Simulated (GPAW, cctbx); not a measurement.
# SnPt: deformation density and structure factors from DFT

Question: by how much does bonding change the X-ray structure factors of SnPt, how firmly does DFT give the change, and what does a routine refinement make of it?

The structure was built from the NiAs structure type, with a starting volume within about 10 % of a database entry's, and then relaxed; it need not be the stable form. All numbers below are calculated.

**1. Relax the structure**

The density hangs on the geometry, so cell and atoms are relaxed first, with the symmetry held. The cutoff is set higher than for the density because stress converges slowly with plane waves.

Settings: GPAW 26.7.0, PBE, 570 eV, 6×6×3 k-points (along the axes of the calculation cell), Fermi–Dirac width 0.1 eV, BFGS to 0.03 eV/Å.

```text
cell
1.0
     3.921317293    0.000000000    0.000000000
    -1.960658646    3.395960392    0.000000000
     0.000000000    0.000000000    5.775335169
Sn Pt
2 2
Direct
0.000000000 0.000000000 0.000000000
0.000000000 0.000000000 0.500000000
0.333333333 0.666666667 0.250000000
0.666666667 0.333333333 0.750000000
```

```console
$ OMP_NUM_THREADS=1 mpirun -n 4 gpaw python run.py > gpaw.log
```

```text
BFGS:    0      -21.394168        2.843407
BFGS:    1      -21.550811        2.425705
BFGS:    2      -21.869494        1.104433
BFGS:    3      -21.921522        0.569619
...
BFGS:    7      -22.113027        0.510292
BFGS:    8      -22.149277        0.197277
BFGS:    9      -22.152340        0.025510
cell  3.7888 3.7888 6.7861  90.00 90.00 120.00
volume 84.363 A^3, largest force 0.000 eV/A, largest stress 0.19 GPa
```

The cell moved far, while the k-mesh and basis were chosen for the start, so the final shape may be somewhat biased.

After 9 steps the volume has changed by +9.7 % and the energy by -0.758 eV; the largest stress left is 0.19 GPa. It took 3.1 min on 4 cores of Arm Neoverse N1 (shared host), peak memory 0.99 GiB.

Relaxed structure: P6_3/mmc (no. 194), a = 3.7888 Å, b = 3.7888 Å, c = 6.7861 Å, α = 90.00°, β = 90.00°, γ = 120.00°.

| atom | mult. | x | y | z |
| --- | --- | --- | --- | --- |
| Pt1 | 2 | 1/3 | 2/3 | 1/4 |
| Sn1 | 2 | 0 | 0 | 0 |

**2. Density and charge transfer**

X-rays see the whole electron density, so the PAW density is rebuilt with its core regions. Subtracting spherical free atoms from the same code cancels the cores and leaves the deformation density Δρ, the part due to bonding.

Settings: PBE, 450 eV, 7×7×4 k-points (along the axes of the calculation cell), Fermi–Dirac width 0.1 eV; primitive cell of 4 atoms.

```console
$ OMP_NUM_THREADS=1 mpirun -n 4 gpaw python run.py > gpaw.log
```

```text
|iter:   1|       0s |  -22.515723 | +0.21 |       |
|iter:   2|       1s |  -22.408928 | -2.05 | -1.39 |
|iter:   3|       3s |  -21.978013 | -1.72 | -1.42 |
...
|iter:   9|      13s |  -21.969015c| -6.69 | -4.29c|
|iter:  10|      14s |  -21.969017c| -7.34 | -4.72c|
|iter:  11|      15s |  -21.969017c| -8.14c| -5.57c|
```

```text
grid (40, 40, 70)  electrons 256.000  moved by bonding 0.871 e
deformation density beyond 0.5 A of the nuclei: max 0.070, min -0.213 e/A^3
atom        x       y       z   Voronoi charge  moment
Pt1    0.3333  0.6667  0.2500     -0.104       0.00
Pt2    0.6667  0.3333  0.7500     -0.104       0.00
Sn3    0.0000  0.0000  0.0000      0.104       0.00
Sn4    0.0000  0.0000  0.5000      0.104       0.00
mean inner potential of superposed free atoms 24.642 V
total magnetic moment 0.000 muB
```

Deformation density in a plane through the shortest contact of the Pt atom at the origin, in 0.01 e/Å³ (clipped at ±99); x from -1.6 to 4.4 Å, y from 2.4 down to -2.4 Å:

```text
 -1  -1  -1  -3  -5   .   .  -1  -5  -1   0   0   0   0  -1   0
 -1  -1  -1  -2  -3  -3  -3  -5  -3   0   1   1   0  -1  -1  -1
 -1   0   0   2   3   3   0  -2  -1   0   1   1   0  -1  -1   0
  0   1   2   3   5   6   4   1   0  -1  -1  -1  -2  -1   0   1
  1   2   2   3  -4   1   3   3   1  -3  -5  -5  -6  -3   1   3
  1   2  -1   5   .  -4   3   5   2  -4  -1   .  -1  -4   3   4
  1   0  -7   .   .   .  -5   5   4  -3   .   .   .  -3   4   5
  0   0   0   0   .   6   0   5   3  -4  -1   .  -1  -4   3   5
  0   0  -1  -3  -6   3   2   3   1  -3  -6  -5  -5  -3   1   3
  0   0   0   0   1   2   2   1   0  -2  -2  -1  -1  -1   0   2
  0  -1   0   1   1   1   0   0  -1  -1   0   1   1   0  -1  -2
 -1  -1  -1   0   1   1   0  -1  -1  -1   0   1   1   0  -3  -5
 -1  -1   0   0   1   1   0   0  -1   0   0   0   0  -1  -5  -1
```

Atoms in or within 0.15 Å of the plane: Pt (0.0, 0.0), Sn (2.8, 0.0) Å. Dots mark points within about 0.45 Å of a nucleus; large values next to them are atomic features.

Pt gains most (-0.10 e) and Sn loses most (+0.10 e), as electronegativity suggests. Along the shortest contact from the Pt atom at the map's origin, Pt–Sn at 2.77 Å, Δρ is +0.06 e/Å³ at the midpoint: little piles up between the atoms, as is usual in a metallic crystal, which this run finds. At the midpoints of other shortest contacts it is 0.00 (Sn–Sn, 3.39 Å) e/Å³. Point values carry grid noise of about 0.01 e/Å³. The run needed 11 iterations, 26 s.

**3. Structure factors**

The Fourier components of Δρ, added to those of the free atoms, give the static X-ray structure factors; the Mott–Bethe relation turns them into the Fourier components V of the potential that fast electrons feel.

```text
static structure factors of the conventional cell: F in electrons, V (Mott-Bethe) in volts
   h  k  l      d  |F| table  |F| free   |F| DFT   change   |V| free  |V| DFT  change %
   0  0  2  3.3930    54.160    54.016    54.103    0.088     1.241    1.186     -4.4
   1  0  0  3.2812    16.178    16.260    16.214   -0.047     3.357    3.385      0.8
   1  0  1  2.9540   119.130   119.051   118.981   -0.070     7.609    7.642      0.4
   1  0  2  2.3587   144.530   144.478   144.209   -0.269    10.133   10.214      0.8
   1  1  0  1.8944   195.932   195.777   195.477   -0.300    11.742   11.801      0.5
   1  0  3  1.8624   105.528   105.420   105.192   -0.228     5.593    5.636      0.8
   0  0  4  1.6965   188.107   187.921   187.762   -0.159    10.646   10.671      0.2
   1  1  2  1.6541    47.538    47.438    47.228   -0.209     1.273    1.304      2.4
   2  0  0  1.6406    10.828    10.856    10.824   -0.031     1.630    1.634      0.3
   2  0  1  1.5947    99.836    99.709    99.462   -0.247     4.890    4.924      0.7
   1  0  4  1.5070    10.014    10.036    10.102    0.066     1.476    1.468     -0.6
   2  0  2  1.4770   121.627   121.512   121.610    0.099     6.695    6.684     -0.2
   2  0  3  1.3281    92.475    92.394    92.440    0.047     4.092    4.088     -0.1
   1  1  4  1.2638   164.775   164.681   164.784    0.103     7.924    7.916     -0.1
```

The largest X-ray change is -0.30 e on 110, 0.2 % of |F|. For electrons V goes as (Z − F)/g², so a change of F counts against Z − F, which is small at low angle and wherever the atoms' terms cancel: |V| of 002 moves by -4.4 % (1.24 to 1.19 V) against +0.2 % in |F|. The last three rows still change by up to 0.10 e; the table stops while the angles are still low. The tabulated Hartree–Fock atoms differ from the free DFT atoms by up to 0.19 e, so the choice of reference atom matters too.

**4. Which functional?**

The same geometry is run with other functionals, to see whether the bonding signal is larger than the spread between approximations. Free atoms are LDA for LDA and PBE otherwise; meta-GGAs and hybrids keep PBE cores. Any other changed setting is in the row's label.

```csv
run,ΔF 110 (e),ΔF 102 (e),ΔF 201 (e),q(Pt) (e),moved (e),time
PBE,-0.300,-0.269,-0.247,-0.104,0.871,26 s
LDA,-0.307,-0.265,-0.252,-0.103,0.852,26 s
r2SCAN,-0.280,-0.243,-0.258,-0.134,0.908,65 s
```

At the base's settings ΔF(110) spans -0.307 to -0.280 e, a spread of 9 % of the PBE value; over the three listed reflections the spread is at most 10 %, so sign and size hold across the functionals. Times are from shared hosts.

**5. Refining ordinary atoms against data with bonding**

Routine crystallography fits spherical atoms. To see the bias, intensities are simulated from tabulated atoms plus the DFT change ΔF, so that bonding alone can misfit (3656 reflections of the full sphere, merged to the counts below, to 0.45 Å, 0.5 % proportional noise plus counting noise, assumed isotropic U as listed, Δρ smeared by the mean U) and refined with cctbx over different ranges.

| range | data | R1 | GooF | U Pt1 (true 0.0043) | U Sn1 (true 0.0051) | largest shift (Å) | Δρ max, min (e/Å³) |
| --- | --- | --- | --- | --- | --- | --- | --- |
| all data | 220 | 0.0023 | 1.01 | 0.0043 | 0.0051 | 0.0000 | 0.38, -0.39 |
| low resolution, d > 0.84 | 41 | 0.0020 | 1.09 | 0.0043 | 0.0051 | 0.0000 | 0.17, -0.10 |
| high order, d < 0.75 | 164 | 0.0025 | 0.98 | 0.0043 | 0.0051 | 0.0000 | 0.34, -0.46 |
| occupancies free, d > 0.7 | 69 | 0.0021 | 1.03 | 0.0043 | 0.0051 | 0.0000 | 0.16, -0.13 |

With all data GooF is 1.01, so at this noise the bonding hardly shows; the top residual peak lies 1.48 Å from Pt and 2.57 Å from Sn. No U is off by more than 3 s.u. at low resolution. Symmetry fixes every coordinate, so the shifts are zero by construction. With Pt1 held at 1 and the scale free, the other occupancies refine to Sn1 1.001(0.001), within three s.u. of full.

**6. Answer**

Bonding moves 0.87 e in the primitive cell of SnPt and changes the structure factors of the conventional cell in the table above by at most 0.30 e (110, 0.2 %), and among reflections above 2 % of the strongest by up to 0.7 % (104). The shortest bond, Pt–Sn, has Δρ = +0.06 e/Å³ at its midpoint, with no localised bond charge. At the base's settings ΔF(110) spans -0.307 to -0.280 e, a spread of 9 % of the PBE value; over the three listed reflections the spread is at most 10 %, so sign and size hold across the functionals. With all data GooF is 1.01, so at this noise the bonding hardly shows. Limits: static density, frozen cores, no spin–orbit coupling.

[Outputs are excerpts: Python notices, other lines and further rows are left out; steps that failed or that the build refused (PBEsol, TPSS) are not shown.]

[Logs are printed without paths, hosts, clocks, repeated set-up lines and the standing remarks that a program may print on its own settings, such as how far it seeks lower states.]
